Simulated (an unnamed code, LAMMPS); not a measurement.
# How settings change the result for Ca2+ TFSI- in gamma-butyrolactone and dimethyl carbonate at 330 K (146 atoms), part 2 of 3

One fixed geometry of Ca2+ TFSI- in gamma-butyrolactone and dimethyl carbonate at 330 K (146 atoms) is solved on a ladder of settings. A setting counts as converged where the r.m.s. difference of forces stays under 1 % of the r.m.s. force.

unnamed code; Kohn-Sham DFT, PBE+D4, PAW (set soft_2), plane waves.

The cell: 4 N, 8 S, 34 O, 32 C, 24 F, 42 H and 2 Ca. The network of contacts between molecules at the start is that of the classical potential that made the cell. The density was typed from a rule of thumb and may lie off the real one at this temperature. Only the Γ point is sampled, in a cell whose shortest periodic width is 12 Å.

So far. Step 3 (Plane-wave single point): The r.m.s. force component of 1.1 eV/Å and the pressure of 1.2 GPa set the scale for the differences below.

### 4. Cutoff 300 eV

The basis is cut, and this run measures the price in accuracy. It goes from 420 to 300 eV.

input.yaml

```yaml
crystal:
  lattice:
    - [12.46183, 0.0, 0.0]
    - [0.0, 12.46183, 0.0]
    - [0.0, 0.0, 12.46183]
  atoms:
    [... the 146 atom lines of step 3 ...]
kpoints:
  mp_grid: { grid: [1, 1, 1] }
hamiltonian:
  xc: pbe
  dispersion: d4
scf:
  occupations: { method: fermi_dirac, width: 0.025 }
output:
  forces: true
  stress: true
  populations: true
  dos:
    method: { smearing: { sigma: 0.08 } }
    de: 0.1
    projected: { site_lists: { C: [C], Ca: [Ca], F: [F], H: [H], "N": ["N"] } }
  eigenvalues: true
basis:
  ecutwfc: "300 eV"
```

The run is started by

```console
$ dft run input.yaml --threads 8 --pin off --max-ram 15872MiB --backend cpu --events-out ev --progress --plain --runs-dir out
```

Numbers of over 12 decimals in the logs are rounded to 6 here.

The program printed:

```text
Warning: basis.ecutwfc = 300 eV is below the records' recommended 420 eV, and the density's cutoff is lower with it unless basis.ecutrho_ratio is high enough to keep the records' density cutoff: compare with a run at a higher cutoff
[...]
Crystal: 146 atoms, lattice volume = 1935.287 Å³
Basis set: ecut = 300 eV, 22887 PW (Γ), exchange–correlation on 144×144×144 points (8 copies of the dense FFT grid, shifted against one another)
Bands: 461, of which v1, the nominal top of the filled ones, is band 315 counted from 1 (314 counted from 0)
Symmetry: 1 space group operations
[...]
k-points: 1
[...]
SCF iter   1: F=—  HF=-59713.013390 eV  |F-HF|=—  |Δ(HF+E_count)|=         —  Δρ=1.79e-2  dr2=1.91e0  ethr=1.77e-3  ⟨swp⟩=7.0  Hψ=2010  notcnv=0  defer=129
[...]
SCF iter  11: F=-59712.643574 eV  HF=-59712.643574 eV  |F-HF|=6.02e-8  |Δ(HF+E_count)|=   7.90e-9  Δρ=2.09e-6  dr2=8.75e-8  ethr=1.59e-11  ⟨swp⟩=16.0  Hψ=3001  notcnv=0
SCF 1 converged in 11 iterations: F = -59712.643574 eV  dr2 = 8.75e-8
[...]
SCF converged after 11 iterations
Free energy (F): -59712.643574 eV
[...]
Internal energy: -59712.643574 eV  (E = F + TS)
E sigma→0 (E₀):  -59712.643574 eV
Fermi energy:    1.947265 eV
[...]
--- Forces (eV/Å), atoms counted from 1 ---
  atom   1  N      0.62266938     0.72172040    -0.52334524
  atom   2  S     -4.02459031     0.10476439    -1.57014051
  atom   3  O      0.09370634     0.53560836    -0.63370691
  atom   4  O      1.20206134    -0.67879159     2.20661242
  atom   5  C     -1.13216521     1.76431049     0.63610866
  atom   6  F      0.44601492     0.23693225     0.17461263
  atom   7  F     -0.13508250    -1.05663441    -0.42787473
  atom   8  F      0.02660860    -1.09975376     0.00231438
  atom   9  S      2.18662012     0.10185538     4.91029885
  atom  10  O     -0.43260065    -0.18742359    -2.58526390
  atom  11  O      0.16731819    -1.22964808    -0.78130805
  atom  12  C      2.78917944    -0.06930518    -2.48902812
  atom  13  F      0.21632573    -0.47384948     0.07822963
  atom  14  F     -1.56546632     0.49695287    -0.12347601
[...]
atom 145  Ca    -0.71707859    -0.73448869    -0.48599974
  atom 146  Ca     0.17896889    -0.36491151    -0.04149387
  max |Σ_I F_I| component: 8.30e-5 eV/Å
--- Stress (GPa, compression-positive) ---
        1.144604      -0.308418      -0.762118
       -0.308417       3.636396       0.650269
       -0.762117       0.650270       1.093112
  P = ⅓ Tr σ = 1.9580 GPa (19.580 kbar)
--- Band table (eV) ---
[...]
--- Löwdin populations: 146 sites ---
  site symbol       q [e]
     0      N      5.8348
     1      S      3.8073
     2      O      6.7392
[...]
145     Ca      8.2697
  spilling = 0.014549 (of n_electrons = 630.000000)
```

Run time: 11 s. Hardware: 8 threads of Intel Xeon Platinum 8375C at 2.90GHz (Ice Lake), shared host; peak memory 1.9 GiB.

The program notes that the cutoff lies under the one recommended for these potentials.

Forces differ from the reference by 117 meV/Å r.m.s., 11 % of their size, far over a tolerance of 1 %; the energy by +259 meV/atom, the pressure by +0.72 GPa and the gap by +0.0054 eV. The setting is coarser than the default on purpose.

### 5. Functional PBE0+D4

PBE0 mixes in a quarter of exact exchange at all ranges. Besides, the parameters of the dispersion term change with the functional.

This step: Kohn-Sham DFT, PBE0+D4, PAW (set soft_2), plane waves (unnamed code).

input.yaml, the sections that differ from step 4:

```yaml
hamiltonian:
  xc: pbe0
  dispersion: d4
output:
  forces: true
  stress: true
  populations: true
  dos:
    method: { smearing: { sigma: 0.15 } }
    de: 0.1
    projected: { site_lists: { C: [C], Ca: [Ca], F: [F], H: [H], "N": ["N"] } }
  eigenvalues: true
# crystal, kpoints, scf: as in step 4
# basis: removed
```

The program printed:

```text
Warning: output.stress: scf.convergence.dr2_threshold = 1e-7 eV (the SCF's general default) is looser than the 1.6e-9 eV advised for a printed stress (1e-10 eV for each atom of the cell: 146, of which 16 are counted). What an SCF threshold leaves in a stress goes as its square root, and in the free energy as the threshold itself, and one threshold admits the most on a small cell: [...]
Warning: output.stress: scf.exx.energy_threshold = 1e-6 eV is looser than the 1.6e-7 eV advised for a stress under a hybrid functional (1e-8 eV for each atom of the cell: 146, of which 16 are counted). Every SCF of the exchange loop can meet its threshold on dr2 while the loop round them stops early: [...]
[...]
Crystal: 146 atoms, lattice volume = 1935.287 Å³
Basis set: ecut = 420 eV, 37705 PW (Γ), exchange–correlation on 180×180×180 points (8 copies of the dense FFT grid, shifted against one another)
Bands: 461, of which v1, the nominal top of the filled ones, is band 315 counted from 1 (314 counted from 0)
Symmetry: 1 space group operations
[...]
k-points: 1
[...]
SCF iter   1: F=—  HF=-59749.995420 eV  |F-HF|=—  |Δ(HF+E_count)|=         —  Δρ=6.02e-3  dr2=8.68e-1  ethr=1.77e-3  ⟨swp⟩=13.0  Hψ=2608  notcnv=0
[...]
SCF iter   5: F=-59749.698331 eV  HF=-59749.698465 eV  |F-HF|=1.34e-4  |Δ(HF+E_count)|=   1.71e-4  Δρ=3.05e-4  dr2=1.27e-3  ethr=1.82e-6  ⟨swp⟩=12.0  Hψ=1012  notcnv=0  defer=10
SCF 1 stopped early in 5 iterations: F = -59749.698331 eV  dr2 = 1.27e-3
[...]
Exchange kernel: α = 0.2500, full range, Wigner–Seitz truncation, v(0) = 5322.3878 eV·Å³, q-mesh 1×1×1, nearest image of the exchange supercell L = 12.46 Å, pair-density grid 60×60×60, without the augmentation charges, whose exchange is taken in its separable form (sized by the pseudopotential files, 81×81×81 at the most)
Frozen-core exchange: fock
SCF iter   1: F=—  HF=-59753.008692 eV  |F-HF|=—  |Δ(HF+E_count)|=         —  Δρ=8.50e-3  dr2=1.39e0  ethr=2.02e-6  ⟨swp⟩=20.0  Hψ=2719  notcnv=0
[...]
iter 7 solved again at ethr=3.30e-9 eV; its pass at ethr=2.82e-7 eV (dr2=2.08e-5 eV) is discarded
SCF iter   7: F=-59752.872685 eV  HF=-59752.872698 eV  |F-HF|=1.29e-5  |Δ(HF+E_count)|=   4.87e-4  Δρ=4.96e-5  dr2=5.95e-5  ethr=3.30e-9  ⟨swp⟩=5.0  Hψ=2140  notcnv=0
SCF 2 stopped early in 7 iterations: F = -59752.872685 eV  dr2 = 5.95e-5
  Residual-converged pass: ⟨swp⟩=4.0  Hψ=1041  notcnv=0  max |occ|·‖R‖ = 6.5e-6 eV (tolerance 6.7e-6 eV)  dr2=5.96e-5  dr2_onsite=1.38e-6  max |Δocc| = 0.0e0
[...]
hybrid outer 1: dexx = +3.450e-1 eV, tail = 3.95e-4 eV
[...]
Frozen-core exchange: fock
SCF iter   1: F=—  HF=-59752.871645 eV  |F-HF|=—  |Δ(HF+E_count)|=         —  Δρ=6.51e-5  dr2=5.71e-5  ethr=3.13e-7  ⟨swp⟩=17.0  Hψ=1490  notcnv=0
[...]
SCF iter   5: F=—  HF=-59752.871641 eV  |F-HF|=—  |Δ(HF+E_count)|=   3.48e-7  Δρ=2.84e-6  dr2=8.66e-8  ethr=1.21e-11  ⟨swp⟩=6.0  Hψ=1478  notcnv=0  defer=24
SCF iter   6: F=-59752.871641 eV  HF=-59752.871641 eV  |F-HF|=2.72e-9  |Δ(HF+E_count)|=   2.36e-8  Δρ=5.23e-7  dr2=7.49e-9  ethr=1.21e-11  ⟨swp⟩=6.0  Hψ=966  notcnv=0  defer=13
SCF 3 converged in 6 iterations: F = -59752.871641 eV  dr2 = 7.49e-9
[...]
hybrid outer 2: dexx = +1.279e-5 eV, tail = 9.78e-8 eV, Δε = 4.17e-3 eV (about 7.14e-5 eV left of the loop's levels), ΔF = 2.03e-2 eV/Å (tail 1.62e-3)
[...]
Frozen-core exchange: fock
SCF iter   1: F=—  HF=-59752.871642 eV  |F-HF|=—  |Δ(HF+E_count)|=         —  Δρ=1.45e-6  dr2=1.67e-8  ethr=7.77e-11  ⟨swp⟩=20.0  Hψ=1704  notcnv=9
SCF iter   2: F=-59752.871642 eV  HF=-59752.871642 eV  |F-HF|=1.29e-9  |Δ(HF+E_count)|=   3.67e-9  Δρ=3.91e-7  dr2=2.31e-9  ethr=4.52e-12 (applied; sched 2.22e-12)  ⟨swp⟩=4.0  Hψ=841  notcnv=0
SCF 4 converged in 2 iterations: F = -59752.871642 eV  dr2 = 2.31e-9
[...]
hybrid SCF converged: 3 outer / 15 inner (+5 warm-up), last move |dexx| = 3.34e-9 eV, tail = 4.90e-9 eV
Stability not checked: this state was not tested for a lower state beside it, because the functional holds exact exchange (a hybrid, or Hartree-Fock), whose exchange loop this test does not read (fock_operator; see scf.lower_state_search)
Free energy (F): -59752.871642 eV
Frozen-core exchange: fock
[...]
Internal energy: -59752.871642 eV  (E = F + TS)
E sigma→0 (E₀):  -59752.871642 eV
Fermi energy:    1.645873 eV
[...]
Σ components = -59752.871642   (vs F -59752.871642, Δ=-7.28e-12)
--- Forces (eV/Å), atoms counted from 1 ---
  atom   1  N      0.75231121    -0.31177964     0.03598880
  atom   2  S     -4.30097464    -0.53955582    -1.67164129
  atom   3  O      0.94891250     1.17725894     0.45279210
  atom   4  O      1.08972938     0.17103627     1.04314736
[...]
atom 146  Ca     0.16653098    -0.37479556    -0.04914525
  max |Σ_I F_I| component: 2.82e-4 eV/Å
--- Stress (GPa, compression-positive) ---
       -3.498035      -0.423804      -0.810364
       -0.423803      -0.537339       0.715532
       -0.810362       0.715534      -3.646475
  P = ⅓ Tr σ = -2.5606 GPa (-25.606 kbar)
--- Band table (eV) ---
[...]
--- Löwdin populations: 146 sites ---
  site symbol       q [e]
     0      N      5.8555
     1      S      3.7500
     2      O      6.7576
[...]
145     Ca      8.2587
  spilling = 0.015064 (of n_electrons = 630.000000)
```

It took 3.9 min on 8 threads; peak memory 6.6 GiB.

The program notes that the exchange threshold is loose for the stress and the SCF threshold is loose for the stress.

Forces differ from the reference by 453 meV/Å r.m.s., 42 % of their size; the pressure by -3.8 GPa and the gap by +2.7 eV. It took 3.9 min and 20 cycles; the reference's time can't be set against it, since the two runs asked for unlike analyses.

### 6. R2SCAN+rVV10 (500 eV)

The model changes to r2SCAN+rVV10: the semilocal functional is swapped along with the treatment of dispersion, so the differences belong to both. Besides, the cutoff goes from 420 to 500 eV.

This step: Kohn-Sham DFT, r2SCAN+rVV10, PAW (set soft_2), plane waves (unnamed code).

input.yaml, the sections that differ from step 5:

```yaml
hamiltonian:
  xc: r2scan
  dispersion: rvv10
output:
  forces: true
  stress: true
  populations: intrinsic
  dos:
    method: { smearing: { sigma: 0.08 } }
    de: 0.1
    projected: { site_lists: { C: [C], Ca: [Ca], F: [F], H: [H], "N": ["N"] } }
  eigenvalues: true
# crystal, kpoints, scf: as in step 5
```

The program printed:

```text
[...]
Crystal: 146 atoms, lattice volume = 1935.287 Å³
Basis set: ecut = 500 eV, 49173 PW (Γ), exchange–correlation on 432×432×432 points (64 copies of the dense FFT grid, shifted against one another)
Bands: 461, of which v1, the nominal top of the filled ones, is band 315 counted from 1 (314 counted from 0)
Symmetry: 1 space group operations
[...]
k-points: 1
[... 8 lines on functional and potentials left out ...]
rVV10 density: all electrons in the spheres
[...]
SCF iter   1: F=—  HF=-59848.573073 eV  |F-HF|=—  |Δ(HF+E_count)|=         —  Δρ=1.03e-2  dr2=2.31e0  dr2_τ=1.29e1  ethr=1.77e-3  ⟨swp⟩=8.0  Hψ=2363  notcnv=0  defer=96
[...]
SCF iter  10: F=—  HF=-59848.282923 eV  |F-HF|=—  |Δ(HF+E_count)|=   4.79e-6  Δρ=3.49e-6  dr2=2.71e-7  dr2_τ=2.87e-8  ethr=2.37e-10  ⟨swp⟩=2.0  Hψ=630  notcnv=0  defer=138
SCF iter  11: F=-59848.282924 eV  HF=-59848.282924 eV  |F-HF|=2.47e-7  |Δ(HF+E_count)|=   1.17e-6  Δρ=1.32e-6  dr2=4.36e-8  dr2_τ=4.40e-9  ethr=1.59e-11  ⟨swp⟩=15.0  Hψ=2994  notcnv=0
SCF 1 converged in 11 iterations: F = -59848.282924 eV  dr2 = 4.36e-8
[...]
SCF converged after 11 iterations
Free energy (F): -59848.282924 eV
[...]
Internal energy: -59848.282924 eV  (E = F + TS)
E sigma→0 (E₀):  -59848.282924 eV
Fermi energy:    1.808653 eV
[...]
Σ components = -59848.282924   (vs F -59848.282924, Δ=0.00e0)
--- Forces (eV/Å), atoms counted from 1 ---
  atom   1  N      0.69279756     0.09000725    -0.17590744
  atom   2  S     -4.19293128    -0.29472044    -1.59886941
  atom   3  O      0.59238183     0.87625013     0.03068139
  atom   4  O      1.10683061    -0.15508305     1.47330558
[...]
atom 146  Ca     0.16628630    -0.39424429    -0.04604527
  max |Σ_I F_I| component: 1.07e-4 eV/Å
--- Stress (GPa, compression-positive) ---
       -2.133285      -0.404367      -0.806326
       -0.404367       0.674019       0.712341
       -0.806326       0.712342      -2.256953
  P = ⅓ Tr σ = -1.2387 GPa (-12.387 kbar)
--- Band table (eV) ---
[...]
--- intrinsic populations: 146 sites ---
  site symbol       q [e]
     0      N      6.0631
     1      S      3.8336
     2      O      6.9191
[...]
145     Ca      8.2631
  spilling = 0.000000 (of n_electrons = 630.000000)
```

Elapsed: 2.1 min, on 8 threads; peak memory 7.7 GiB; 16 min of CPU time.

Keys that differ from the reference: hamiltonian.dispersion = "rvv10" and hamiltonian.xc = "r2scan".

Forces differ from the reference by 245 meV/Å r.m.s., 23 % of their size; the pressure by -2.5 GPa and the gap by +0.51 eV. It took 2.1 min and 11 cycles; the reference's time can't be set against it, since the two runs asked for unlike analyses.

### 7. Functional RPBE+D4

This functional strengthens the gradient correction of exchange, which tends to weaken binding against PBE. Besides, the parameters of the dispersion term change with the functional.

This step: Kohn-Sham DFT, RPBE+D4, PAW (set soft_2), plane waves (unnamed code).

input.yaml, the sections that differ from step 6:

```yaml
hamiltonian:
  xc: rpbe
  dispersion: d4
output:
  forces: true
  stress: true
  populations: true
  dos:
    method: { smearing: { sigma: 0.15 } }
    de: 0.1
    projected: { site_lists: { C: [C], Ca: [Ca], F: [F], H: [H], "N": ["N"] } }
  eigenvalues: true
# crystal, kpoints, scf: as in step 6
```

The program printed:

```text
[...]
Crystal: 146 atoms, lattice volume = 1935.287 Å³
Basis set: ecut = 420 eV, 37705 PW (Γ), exchange–correlation on 180×180×180 points (8 copies of the dense FFT grid, shifted against one another)
Bands: 461, of which v1, the nominal top of the filled ones, is band 315 counted from 1 (314 counted from 0)
Symmetry: 1 space group operations
[...]
k-points: 1
[...]
SCF iter   1: F=—  HF=-59966.600538 eV  |F-HF|=—  |Δ(HF+E_count)|=         —  Δρ=6.99e-3  dr2=1.05e0  ethr=1.77e-3  ⟨swp⟩=7.0  Hψ=2320  notcnv=0  defer=98
[...]
SCF iter  10: F=—  HF=-59966.262497 eV  |F-HF|=—  |Δ(HF+E_count)|=   7.00e-7  Δρ=3.85e-6  dr2=2.76e-7  ethr=1.63e-10  ⟨swp⟩=2.0  Hψ=630  notcnv=0  defer=138
SCF iter  11: F=-59966.262497 eV  HF=-59966.262497 eV  |F-HF|=3.52e-8  |Δ(HF+E_count)|=   1.46e-7  Δρ=1.05e-6  dr2=2.57e-8  ethr=1.59e-11  ⟨swp⟩=17.0  Hψ=2892  notcnv=0
SCF 1 converged in 11 iterations: F = -59966.262497 eV  dr2 = 2.57e-8
[...]
SCF converged after 11 iterations
Free energy (F): -59966.262497 eV
[...]
Internal energy: -59966.262497 eV  (E = F + TS)
E sigma→0 (E₀):  -59966.262497 eV
Fermi energy:    2.076409 eV
[...]
Σ components = -59966.262497   (vs F -59966.262497, Δ=0.00e0)
--- Forces (eV/Å), atoms counted from 1 ---
  atom   1  N      0.61617335     0.74473922    -0.57293367
  atom   2  S     -3.94341413     0.07940306    -1.62621802
  atom   3  O      0.13221887     0.50152624    -0.62566376
  atom   4  O      1.19041004    -0.67171672     2.26020721
[...]
atom 146  Ca     0.11735881    -0.37453046    -0.07684848
  max |Σ_I F_I| component: 4.13e-5 eV/Å
--- Stress (GPa, compression-positive) ---
        1.235140      -0.259309      -0.782476
       -0.259308       3.827936       0.664039
       -0.782475       0.664040       1.188239
  P = ⅓ Tr σ = 2.0838 GPa (20.838 kbar)
--- Band table (eV) ---
[...]
--- Löwdin populations: 146 sites ---
  site symbol       q [e]
     0      N      5.8348
     1      S      3.8086
     2      O      6.7346
[...]
145     Ca      8.2628
  spilling = 0.014941 (of n_electrons = 630.000000)
```

The job ended after 15 s (8 threads; peak memory 3 GiB).

Forces differ from the reference by 102 meV/Å r.m.s., 9.4 % of their size; the pressure by +0.85 GPa and the gap by +0.043 eV.

### 8. Cutoff 200 eV

A lower cutoff means fewer plane waves; the question is what that does to the forces. It goes from 420 to 200 eV.

This step: Kohn-Sham DFT, PBE+D4, PAW (set soft_2), plane waves (unnamed code).

input.yaml: that of step 7 with these lines changed.

```diff
@@ -10,3 +10,3 @@
 hamiltonian:
-  xc: rpbe
+  xc: pbe
   dispersion: d4
@@ -19,3 +19,3 @@
   dos:
-    method: { smearing: { sigma: 0.15 } }
+    method: { smearing: { sigma: 0.08 } }
     de: 0.1
@@ -23 +23,3 @@
   eigenvalues: true
+basis:
+  ecutwfc: "200 eV"
```

The program printed:

```text
[...]
Crystal: 146 atoms, lattice volume = 1935.287 Å³
Basis set: ecut = 200 eV, 12533 PW (Γ), exchange–correlation on 120×120×120 points (8 copies of the dense FFT grid, shifted against one another)
Bands: 461, of which v1, the nominal top of the filled ones, is band 315 counted from 1 (314 counted from 0)
Symmetry: 1 space group operations
[...]
k-points: 1
[...]
SCF iter   1: F=—  HF=-59235.770899 eV  |F-HF|=—  |Δ(HF+E_count)|=         —  Δρ=1.31e-1  dr2=1.14e2  ethr=1.77e-3  ⟨swp⟩=8.0  Hψ=2327  notcnv=0  defer=55
[...]
SCF iter  12: F=-59191.125987 eV  HF=-59191.125987 eV  |F-HF|=1.38e-8  |Δ(HF+E_count)|=   2.14e-8  Δρ=1.08e-6  dr2=2.26e-8  ethr=1.59e-11  ⟨swp⟩=14.0  Hψ=2865  notcnv=0
SCF 1 converged in 12 iterations: F = -59191.125987 eV  dr2 = 2.26e-8
[...]
SCF converged after 12 iterations
Free energy (F): -59191.125987 eV
[...]
Internal energy: -59191.125987 eV  (E = F + TS)
E sigma→0 (E₀):  -59191.125987 eV
Fermi energy:    2.105638 eV
[...]
--- Forces (eV/Å), atoms counted from 1 ---
  atom   1  N      0.34672399     1.67648384    -1.15064117
  atom   2  S     -4.16349033    -0.70292006    -1.22236504
  atom   3  O      0.54180450     0.24915157    -0.24143908
  atom   4  O      0.60069792    -0.60657966     1.76720667
  atom   5  C     -1.42954094     1.58797205     0.72527173
  atom   6  F      1.03133927     0.45318230     0.03198480
  atom   7  F     -0.60077333    -0.93875975    -0.47877836
  atom   8  F     -0.10744516    -0.80788405     0.25348681
  atom   9  S      2.18848856    -0.77011275     4.79732701
  atom  10  O     -0.40042215    -0.39609470    -2.12837720
  atom  11  O      0.52988885    -0.92241999    -0.60994273
  atom  12  C      1.95046239     1.11449787    -2.26834083
  atom  13  F      0.75200784    -1.68906629    -0.26580945
  atom  14  F     -1.07200600     0.67067390    -0.28461100
[...]
atom 145  Ca    -0.57669524    -0.59627334    -0.31497266
  atom 146  Ca     0.10890410    -0.33751558    -0.05996142
  max |Σ_I F_I| component: 1.10e-3 eV/Å
--- Stress (GPa, compression-positive) ---
        1.527251      -0.213336      -0.951144
       -0.213335       4.378802       0.945057
       -0.951143       0.945058       1.162702
  P = ⅓ Tr σ = 2.3563 GPa (23.563 kbar)
--- Band table (eV) ---
[...]
--- Löwdin populations: 146 sites ---
  site symbol       q [e]
     0      N      5.8369
     1      S      3.8026
     2      O      6.7576
[...]
145     Ca      8.2543
  spilling = 0.014125 (of n_electrons = 630.000000)
```

It took 8.1 s on 8 threads; peak memory 1.3 GiB.

Forces differ from the reference by 715 meV/Å r.m.s., 66 % of their size, far over a tolerance of 1 %; the energy by +3831 meV/atom, the pressure by +1.1 GPa and the gap by +0.069 eV. The setting is coarser than the default on purpose.

[end of part 2 of 3]

[Logs are printed without paths, hosts, clocks, repeated set-up lines and the standing remarks that a program may print on its own settings, such as how far it seeks lower states.]

[Hosts, paths, dates, database ids (printed as entryN), source tags and the programs' standing remarks are cut or masked in the printed files.]
